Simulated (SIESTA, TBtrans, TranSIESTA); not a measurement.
# Green-function transport: two Pt(100) faces with their outer planes 2.6 Å apart, first of a series, part 2 of 4

How does the conductance change along a series of junctions, the first being two Pt(100) faces with their outer planes 2.6 Å apart? The current runs along the third cell vector; the first and last atoms are layers of the leads.

SIESTA 5.4.2, TranSIESTA 5.4.2 and TBtrans 5.4.2; PBE, numerical atomic orbitals (DZP), PseudoDojo norm-conserving files converted to PSML; Green functions with half-infinite leads (the session's first sound run).

So far. Step 2 (One principal layer of the lead): SIESTA lists orbital radii in bohr. The longest on the lead's atoms, 6.39 bohr, is 3.38 Å, so two such orbitals overlap up to 6.77 Å; the nearest atoms of layers two apart are 10.12 Å apart. The projectors of the pseudopotentials let the Hamiltonian reach a little farther than the overlap. Step 3 (Self-consistent junction, 0 V, case gap 2.6 Å): The open region is not held to a fixed charge; it ends 2.2e-4 electron over neutrality, which is small.

## Step 4: Transmission at zero bias, case gap 2.6 Å

This step: PBE, numerical atomic orbitals (DZP), PseudoDojo norm-conserving files converted to PSML; open system by non-equilibrium Green functions (TBtrans 5.4.2).

T(E) comes from the Green function of the saved Hamiltonian with both leads attached, energy by energy.

File TBT.fdf:

```
TS.Voltage 0 eV
%block TBT.k
  18 0 0 0.0
  0 18 0 0.0
  0 0 1 0.0
%endblock TBT.k
%block TBT.Contour.line
  from -1.02 eV to 1.02 eV
  delta 0.04 eV
  method mid-rule
%endblock TBT.Contour.line
TBT.T.Bulk true
TBT.DOS.Gf true
TBT.T.Eig 0
TBT.Elecs.Eta 0.0001 eV
%include DEV.fdf
```

Started as:

```bash
> OMP_NUM_THREADS=1 mpirun -n 8 tbtrans TBT.fdf > s0.tbt0.out
```

Output:

```text
[set-up: chosen lines alone; mixer, timer, moment and ruler lines and repeats of a warning are left out throughout]
                           *  WELCOME TO TBtrans  *
reinit: Reading from file TBT.fdf
reinit: System Label: DEV
tbt: Number of transport k-points = 164
tbt: Electronic temperature (reference)             =  300.0000 K
tbt: No applied bias
tbt:           >> Electrodes <<
tbt: >> Left
tbt:   Chemical shift                               =    0.000000 eV
tbt:   Electronic temperature                       =  300.000000 K
tbt:   Electrode self-energy imaginary Eta          =  0.1000E-03 eV
tbt: >> Right
tbt:   Chemical shift                               =    0.000000 eV
tbt:   Electronic temperature                       =  300.000000 K
tbt:   Electrode self-energy imaginary Eta          =  0.1000E-03 eV
ts:              >> TBtrans contour <<
 Left principal cell is perfect!
 Right principal cell is perfect!
Region (4): [A]-device
  [ 5 -- 8 ]
  [ 1 -- 4 ]
  [ 5 -- 7 ]
  [ 9 -- 12 ]
  [ 6 -- 8 ]
Region (3): [TRI] device region
tbt: [memory] sum of electrode and sparse: 4.757 MB
tbt: Estimated file size of DEV.TBT.nc: 7.379 MB
[...]
Currents (ensure entire Fermi function window):
Left -> Right, V [V] / I [A]:  0.00000     V /  0.00000     A
Left -> Right, V [V] / P [W]:  0.00000     V /  0.00000     W
```

The job ended after 40 s (8 MPI ranks of AMD EPYC 7B13 (Zen 3), shared host; peak memory 0.38 GiB).

Numbers from this step:

* transmission at the Fermi level: 1.281
* open channels of the lead: 2.132
* conductance: 1.276 G₀
* conductance per area: 1.25e15 S/m²
* thermopower: 7.349 μV/K

One spin. The transmission by energy, zero at the Fermi level:

energy (eV), transmission and a bar from the least value:
```
   -1.000       1.17 ################
   -0.960       1.18 ################
   -0.920       1.22 ##################
   -0.880       1.21 ##################
   -0.840       1.15 ################
   -0.800       1.15 ###############
   -0.720       1.19 #################
   -0.680       1.24 ###################
   -0.640       1.22 ##################
   -0.560       1.33 ######################
   -0.520       1.38 ########################
   -0.440       1.51 #############################
   -0.400       1.50 ############################
   -0.360       1.48 ############################
   -0.280       1.50 ############################
   -0.240       1.54 ##############################
   -0.200       1.51 #############################
   -0.120       1.40 #########################
   -0.080       1.36 #######################
   -0.040       1.33 ######################
    0.000       1.28 ####################
    0.040       1.22 ##################
    0.080       1.18 #################
    0.120       1.09 #############
    0.200       0.91 ######
    0.240       0.87 #####
    0.280       0.81 ###
    0.360       0.80 ##
    0.400       0.76 #
    0.440       0.74 
    0.520       0.74 
    0.560       0.74 
    0.640       0.74 
    0.680       0.74 
    0.720       0.74 
    0.800       0.77 #
    0.840       0.78 ##
    0.880       0.79 ##
    0.960       0.79 ##
    1.000       0.80 ##
```

At the mean Fermi level; k in fractions of b1, b2. Transmission by k, the first 40 of 164 rows:

| k1 | k2 | weight | t |
| --- | --- | --- | --- |
| -0.4444 | 0 | 0.006173 | 2.243 |
| -0.3889 | 0 | 0.006173 | 2.468 |
| -0.3333 | 0 | 0.006173 | 1.775 |
| -0.2778 | 0 | 0.006173 | 1.73 |
| -0.2222 | 0 | 0.006173 | 1.532 |
| -0.1667 | 0 | 0.006173 | 1.57 |
| -0.1111 | 0 | 0.006173 | 1.65 |
| -0.05556 | 0 | 0.006173 | 1.724 |
| 0 | 0 | 0.003086 | 3.307 |
| 0.5 | 0 | 0.003086 | 0.4374 |
| -0.4444 | 0.05556 | 0.006173 | 9.48e-6 |
| -0.3889 | 0.05556 | 0.006173 | 1.71 |
| -0.3333 | 0.05556 | 0.006173 | 0.9863 |
| -0.2778 | 0.05556 | 0.006173 | 1.486 |
| -0.2222 | 0.05556 | 0.006173 | 1.446 |
| -0.1667 | 0.05556 | 0.006173 | 1.503 |
| -0.1111 | 0.05556 | 0.006173 | 1.555 |
| -0.05556 | 0.05556 | 0.006173 | 1.607 |
| 0 | 0.05556 | 0.006173 | 1.724 |
| 0.05556 | 0.05556 | 0.006173 | 1.607 |
| 0.1111 | 0.05556 | 0.006173 | 1.555 |
| 0.1667 | 0.05556 | 0.006173 | 1.503 |
| 0.2222 | 0.05556 | 0.006173 | 1.446 |
| 0.2778 | 0.05556 | 0.006173 | 1.486 |
| 0.3333 | 0.05556 | 0.006173 | 0.9863 |
| 0.3889 | 0.05556 | 0.006173 | 1.71 |
| 0.4444 | 0.05556 | 0.006173 | 9.48e-6 |
| 0.5 | 0.05556 | 0.006173 | 1.216 |
| -0.4444 | 0.1111 | 0.006173 | 1.111 |
| -0.3889 | 0.1111 | 0.006173 | 1.547 |
| -0.3333 | 0.1111 | 0.006173 | 0.9933 |
| -0.2778 | 0.1111 | 0.006173 | 1.932 |
| -0.2222 | 0.1111 | 0.006173 | 1.553 |
| -0.1667 | 0.1111 | 0.006173 | 1.571 |
| -0.1111 | 0.1111 | 0.006173 | 1.602 |
| -0.05556 | 0.1111 | 0.006173 | 1.555 |
| 0 | 0.1111 | 0.006173 | 1.65 |
| 0.05556 | 0.1111 | 0.006173 | 1.555 |
| 0.1111 | 0.1111 | 0.006173 | 1.602 |
| 0.1667 | 0.1111 | 0.006173 | 1.571 |

Mulliken DOS an atom, one spin over height of the atomic layer and energy from the Fermi level.

Values in states/eV, 22 rows by 4 columns, each cell a mean:
```
0.17 0.16 0.16 0.17
0.16 0.15 0.15 0.16
0.15 0.14 0.14 0.15
0.12 0.12 0.12 0.12
0.12 0.13 0.13 0.12
0.12 0.13 0.13 0.12
0.19 0.18 0.18 0.19
0.34 0.35 0.35 0.34
0.62 0.54 0.54 0.62
0.76 0.66 0.66 0.76
1.04 0.87 0.87 1.04
1.24 1.07 1.07 1.24
1.19 1.02 1.02 1.19
0.98 0.88 0.88 0.98
0.75 0.80 0.80 0.75
0.73 0.84 0.84 0.73
0.65 0.82 0.82 0.65
0.54 0.82 0.82 0.54
0.52 0.78 0.78 0.52
0.55 0.75 0.75 0.55
0.64 0.87 0.87 0.64
0.55 0.88 0.88 0.55
```
Columns: height of the atomic layer (Å) from 8.93 to 15.5 (not evenly spaced); rows upwards: energy from the Fermi level (eV) from -1 to 1.

One spin. Open channels of the lead against energy, zero at the Fermi level:

| energy (eV) | open channels of the lead |
| --- | --- |
| -1.000 | 2.07 |
| -0.920 | 2.13 |
| -0.880 | 2.05 |
| -0.800 | 1.91 |
| -0.720 | 1.91 |
| -0.640 | 1.92 |
| -0.600 | 2.01 |
| -0.520 | 2.15 |
| -0.440 | 2.34 |
| -0.360 | 2.18 |
| -0.320 | 2.13 |
| -0.240 | 2.43 |
| -0.160 | 2.60 |
| -0.120 | 2.33 |
| -0.040 | 2.33 |
| 0.000 | 2.13 |
| 0.040 | 1.95 |
| 0.120 | 1.66 |
| 0.160 | 1.48 |
| 0.240 | 1.22 |
| 0.320 | 1.08 |
| 0.360 | 1.10 |
| 0.440 | 0.891 |
| 0.520 | 0.781 |
| 0.600 | 0.781 |
| 0.640 | 0.781 |
| 0.720 | 0.781 |
| 0.800 | 0.830 |
| 0.880 | 0.855 |
| 0.920 | 0.879 |
| 1.000 | 0.977 |

One spin; device region. Density of states, device against energy, zero at the Fermi level; read off at these points:

| energy (eV) | density of states, device (states/eV) |
| --- | --- |
| -1.000 | 2.50 |
| -0.960 | 3.09 |
| -0.920 | 3.26 |
| -0.880 | 3.03 |
| -0.840 | 2.75 |
| -0.800 | 2.77 |
| -0.720 | 2.89 |
| -0.680 | 2.42 |
| -0.640 | 2.33 |
| -0.560 | 2.81 |
| -0.520 | 2.83 |
| -0.440 | 3.13 |
| -0.400 | 3.17 |
| -0.360 | 2.96 |
| -0.280 | 3.47 |
| -0.240 | 3.69 |
| -0.200 | 3.90 |
| -0.120 | 4.33 |
| -0.080 | 4.89 |
| -0.040 | 4.49 |
| 0.000 | 4.48 |
| 0.040 | 3.70 |
| 0.080 | 3.54 |
| 0.120 | 2.95 |
| 0.200 | 2.67 |
| 0.240 | 2.46 |
| 0.280 | 1.36 |
| 0.360 | 1.43 |
| 0.400 | 0.741 |
| 0.440 | 0.607 |
| 0.520 | 0.508 |
| 0.560 | 0.503 |
| 0.640 | 0.491 |
| 0.680 | 0.486 |
| 0.720 | 0.482 |
| 0.800 | 0.575 |
| 0.840 | 0.641 |
| 0.880 | 0.608 |
| 0.960 | 0.620 |
| 1.000 | 0.729 |

The conductance is 1.28 G0. By hand: With G0 = 2e²/h = 77.48 µS, G = 1.28 × 77.48 µS = 98.9 µS, a resistance of 10.1 kΩ a cell. Mott's formula S = −(π²k²T/3e) d ln T/dE has the factor 7.33 µV/K × eV at 300 K; T(−0.05 eV) = 1.339 and T(+0.05 eV) = 1.213 give a slope of -0.992 per eV and S ≈ 7.27 µV/K, against 7.35 from the full integral. Per area that is a resistance of 8.0e-4 Ω µm², or 0.318 fΩ m² once the contact resistance of the lead's 2.125 channels (thermal mean) is taken off.

## Step 5: The junction at zero bias, case gap 3.1 Å

This step: PBE, numerical atomic orbitals (DZP), PseudoDojo norm-conserving files converted to PSML; open system by non-equilibrium Green functions (TranSIESTA 5.4.2).

Changed here: gap 3.1 Å.

File DEV.fdf:

```
SystemLabel DEV
NumberOfAtoms 12
NumberOfSpecies 1
%block ChemicalSpeciesLabel
  1 78 Pt
%endblock ChemicalSpeciesLabel
LatticeConstant 1.0 Ang
%block LatticeVectors
  2.807214 0.000000 0.000000
  0.000000 2.807214 0.000000
  0.000000 0.000000 24.935000
%endblock LatticeVectors
AtomicCoordinatesFormat Ang
%block AtomicCoordinatesAndAtomicSpecies
  0.000000 0.000000 0.992500 1
  1.403607 1.403607 2.977500 1
  0.000000 0.000000 4.962500 1
  1.403607 1.403607 6.947500 1
  0.000000 0.000000 8.932500 1
  1.403607 1.403607 10.917500 1
  0.000000 0.000000 14.017500 1
  1.403607 1.403607 16.002500 1
  0.000000 0.000000 17.987500 1
  1.403607 1.403607 19.972500 1
  0.000000 0.000000 21.957500 1
  1.403607 1.403607 23.942500 1
%endblock AtomicCoordinatesAndAtomicSpecies
XC.Functional GGA
XC.Authors PBE
PAO.BasisSize DZP
PAO.EnergyShift 0.01 Ry
PAO.SplitNorm 0.15
Mesh.Cutoff 300 Ry
ElectronicTemperature 300 K
Spin non-polarized
MaxSCFIterations 200
SCF.MustConverge true
SCF.DM.Tolerance 0.002
SCF.H.Tolerance 0.03 eV
TS.SCF.DM.Tolerance 0.0001
TS.SCF.H.Tolerance 2.205e-04 Ry
SCF.Mixer.Method Pulay
SCF.Mixer.Weight 0.05
SCF.Mixer.History 10
WriteMullikenPop 1
%block kgrid.MonkhorstPack
  10 0 0 0.0
  0 10 0 0.0
  0 0 2 0.0
%endblock kgrid.MonkhorstPack
%block TS.Elecs
  Left
  Right
%endblock TS.Elecs
%block TS.Elec.Left
  HS ELEC.TSHS
  DM-init bulk
  chemical-potential Left
  semi-inf-direction -A3
  electrode-position 1
  bulk true
  Eta 0.0001 eV
  Out-of-core true
  tbt.Out-of-core false
%endblock TS.Elec.Left
%block TS.Elec.Right
  HS ELEC.TSHS
  DM-init bulk
  chemical-potential Right
  semi-inf-direction +A3
  electrode-position end -1
  bulk true
  Eta 0.0001 eV
  Out-of-core true
  tbt.Out-of-core false
%endblock TS.Elec.Right
%block TS.ChemPots
  Left
  Right
%endblock TS.ChemPots
%block TS.ChemPot.Left
  mu V/2
  contour.eq
    begin
      C-Left
      T-Left
    end
%endblock TS.ChemPot.Left
%block TS.Contour.C-Left
  part circle
  from -120.0 eV + V/2 to -10 kT + V/2
  points 40
  method g-legendre
%endblock TS.Contour.C-Left
%block TS.Contour.T-Left
  part tail
  from prev to inf
  points 10
  method g-fermi
%endblock TS.Contour.T-Left
%block TS.ChemPot.Right
  mu -V/2
  contour.eq
    begin
      C-Right
      T-Right
    end
%endblock TS.ChemPot.Right
%block TS.Contour.C-Right
  part circle
  from -120.0 eV - V/2 to -10 kT - V/2
  points 40
  method g-legendre
%endblock TS.Contour.C-Right
%block TS.Contour.T-Right
  part tail
  from prev to inf
  points 10
  method g-fermi
%endblock TS.Contour.T-Right
TS.Elecs.Neglect.Principal true
TS.Contours.Eq.Pole 2.5 eV
%block TS.Contours.nEq
  neq
%endblock TS.Contours.nEq
%block TS.Contour.nEq.neq
  part line
  from -|V|/2 - 5 kT to |V|/2 + 5 kT
  delta 0.02 eV
  method mid-rule
%endblock TS.Contour.nEq.neq
Diag.ParallelOverK true
SaveElectrostaticPotential true
DM.UseSaveDM true
SolutionMethod transiesta
TS.Voltage 0 eV
TS.SCF.dQ.Converge false
TS.Contours.nEq.Eta 0.005 eV
```

Started as:

```bash
> OMP_NUM_THREADS=1 mpirun -n 8 siesta DEV.fdf > s1.scf0.out
```

Output:

```text
[...]
initatomlists: Number of atoms, orbitals, and projectors:     12   228   384
siesta: k-grid: Number of k-points = 116
ts: Voltage                                         =    0.0000 Volts
Attempting to read DM, EDM from TSDE file... Failed...
Attempting to read DM from file... Failed...
InitMesh: MESH = 30 x 30 x 270 = 243000
[...]
iscf     Eharris(eV)        E_KS(eV)     FreeEng(eV)     dDmax    Ef(eV) dHmax(eV)
[...]
ts-scf:   12   -52444.292369   -52444.227454   -52444.227454  0.001287 -2.749905  0.025075
[...]
ts-scf:   14   -52444.219403   -52444.230431   -52444.230431  0.000180 -2.749905  0.002390
ts-q:    71.307    71.307     0.693    71.307     0.693 -0.983E-05
ts-scf:   15   -52444.232824   -52444.231617   -52444.231617  0.000017 -2.749905  0.000827
[...]
SCF Convergence by DM+H criterion
max |DM_out - DM_in|         :     0.0000174694
max |H_out - H_in|      (eV) :     0.0008269443
     Q(TS) - Q(dev)          :    -0.0000098311
SCF cycle converged after 15 iterations
Total charge                  [Q]  :    215.99999
Excess charge                [dQ]  : -9.83106E-06
siesta:         Total =  -42628.368025
siesta:         Fermi =      -2.749905
Job completed
```

Run time: 87 s. Hardware: 8 MPI ranks; peak memory 1.5 GiB.

The open region is not held to a fixed charge; it ends 9.8e-6 electron under neutrality, which is small.

## Step 6: Transmission at zero bias, case gap 3.1 Å

This step: PBE, numerical atomic orbitals (DZP), PseudoDojo norm-conserving files converted to PSML; open system by non-equilibrium Green functions (TBtrans 5.4.2).

TBT.fdf is that of step 4.

Started as:

```bash
> OMP_NUM_THREADS=1 mpirun -n 8 tbtrans TBT.fdf > s1.tbt0.out
```

Output:

```text
[set-up: chosen lines alone; mixer, timer, moment and ruler lines and repeats of a warning are left out throughout]
                           *  WELCOME TO TBtrans  *
reinit: Reading from file TBT.fdf
reinit: System Label: DEV
tbt: Number of transport k-points = 164
tbt: Electronic temperature (reference)             =  300.0000 K
tbt: No applied bias
tbt:           >> Electrodes <<
tbt: >> Left
tbt:   Chemical shift                               =    0.000000 eV
tbt:   Electronic temperature                       =  300.000000 K
[...]
tbt:   Chemical shift                               =    0.000000 eV
tbt:   Electronic temperature                       =  300.000000 K
tbt:   Electrode self-energy imaginary Eta          =  0.1000E-03 eV
ts:              >> TBtrans contour <<
 Left principal cell is perfect!
 Right principal cell is perfect!
Region (4): [A]-device
  [ 5 -- 8 ]
  [ 1 -- 4 ]
  [ 5 -- 7 ]
  [ 9 -- 12 ]
  [ 6 -- 8 ]
Region (3): [TRI] device region
tbt: [memory] sum of electrode and sparse: 4.683 MB
tbt: Estimated file size of DEV.TBT.nc: 7.379 MB
[...]
Currents (ensure entire Fermi function window):
Left -> Right, V [V] / I [A]:  0.00000     V /  0.00000     A
Left -> Right, V [V] / P [W]:  0.00000     V /  0.00000     W
```

Run time: 40 s. Hardware: 8 MPI ranks; peak memory 0.38 GiB.

One spin. The transmission by energy, zero at the Fermi level:

energy (eV), transmission and a bar from the least value:
```
   -1.000      0.673 #######
   -0.960      0.720 ###########
   -0.920      0.732 ###########
   -0.880      0.730 ###########
   -0.840      0.699 #########
   -0.800      0.702 #########
   -0.720      0.749 #############
   -0.680      0.748 #############
   -0.640      0.762 ##############
   -0.560      0.862 #####################
   -0.520      0.877 ######################
   -0.440      0.985 ##############################
   -0.400      0.969 #############################
   -0.360      0.985 ##############################
   -0.280      0.963 ############################
   -0.240      0.960 ############################
   -0.200      0.963 ############################
   -0.120      0.845 ####################
   -0.080      0.798 ################
   -0.040      0.823 ##################
    0.000      0.780 ###############
    0.040      0.709 ##########
    0.080      0.708 ##########
    0.120      0.679 ########
    0.200      0.640 #####
    0.240      0.603 ##
    0.280      0.576 
    0.360      0.593 #
    0.400      0.585 #
    0.440      0.582 
    0.520      0.583 
    0.560      0.582 
    0.640      0.581 
    0.680      0.580 
    0.720      0.579 
    0.800      0.585 #
    0.840      0.592 #
    0.880      0.601 ##
    0.960      0.611 ###
    1.000      0.615 ###
```

The conductance is 0.769 G0, 0.60 times that of the case gap 2.6 Å. Per area that is a resistance of 0.00132 Ω µm², or 0.844 fΩ m² once the contact resistance of the lead's 2.125 channels (thermal mean) is taken off.

## Step 7: Self-consistent junction, 0 V, case gap 3.6 Å

This step: PBE, numerical atomic orbitals (DZP), PseudoDojo norm-conserving files converted to PSML; open system by non-equilibrium Green functions (TranSIESTA 5.4.2).

Changed here: gap 3.6 Å.

DEV.fdf: that of step 5 with these lines changed.

```diff
@@ -10,3 +10,3 @@
   0.000000 2.807214 0.000000
-  0.000000 0.000000 24.935000
+  0.000000 0.000000 25.435000
 %endblock LatticeVectors
@@ -20,8 +20,8 @@
   1.403607 1.403607 10.917500 1
-  0.000000 0.000000 14.017500 1
-  1.403607 1.403607 16.002500 1
-  0.000000 0.000000 17.987500 1
-  1.403607 1.403607 19.972500 1
-  0.000000 0.000000 21.957500 1
-  1.403607 1.403607 23.942500 1
+  0.000000 0.000000 14.517500 1
+  1.403607 1.403607 16.502500 1
+  0.000000 0.000000 18.487500 1
+  1.403607 1.403607 20.472500 1
+  0.000000 0.000000 22.457500 1
+  1.403607 1.403607 24.442500 1
 %endblock AtomicCoordinatesAndAtomicSpecies
```

Started as:

```bash
> OMP_NUM_THREADS=1 mpirun -n 8 siesta DEV.fdf > s2.scf0.out
```

Output:

```text
[...]
initatomlists: Number of atoms, orbitals, and projectors:     12   228   384
siesta: k-grid: Number of k-points = 116
ts: Voltage                                         =    0.0000 Volts
Attempting to read DM, EDM from TSDE file... Failed...
Attempting to read DM from file... Failed...
InitMesh: MESH = 30 x 30 x 270 = 243000
[...]
iscf     Eharris(eV)        E_KS(eV)     FreeEng(eV)     dDmax    Ef(eV) dHmax(eV)
[...]
ts-scf:   23   -52443.727238   -52443.736635   -52443.736635  0.000141 -2.746249  0.003342
[...]
ts-scf:   25   -52443.731397   -52443.733252   -52443.733252  0.000098 -2.746249  0.013452
ts-q:    71.314    71.307     0.689    71.307     0.689  0.160E-03
ts-scf:   26   -52443.741705   -52443.737428   -52443.737428  0.000083 -2.746249  0.001467
[...]
SCF Convergence by DM+H criterion
max |DM_out - DM_in|         :     0.0000832759
max |H_out - H_in|      (eV) :     0.0014673595
     Q(TS) - Q(dev)          :     0.0001598759
SCF cycle converged after 26 iterations
Total charge                  [Q]  :    216.00016
Excess charge                [dQ]  :  1.59876E-04
siesta:         Total =  -42627.873836
siesta:         Fermi =      -2.746249
Job completed
```

It took 1.8 min on 8 MPI ranks; peak memory 1.5 GiB.

The open region is not held to a fixed charge; it ends 1.6e-4 electron over neutrality, which is small.

(Part 2 of 4 ends here.)

[Logs are printed without paths, hosts, clocks, repeated set-up lines and the standing remarks that a program may print on its own settings, such as how far it seeks lower states.]

[Hosts, paths, dates, database ids (printed as entryN), source tags and the programs' standing remarks are cut or masked in the printed files.]

[The hand estimate by Mott's formula is printed only where it lies within 25 % of the full integral.]
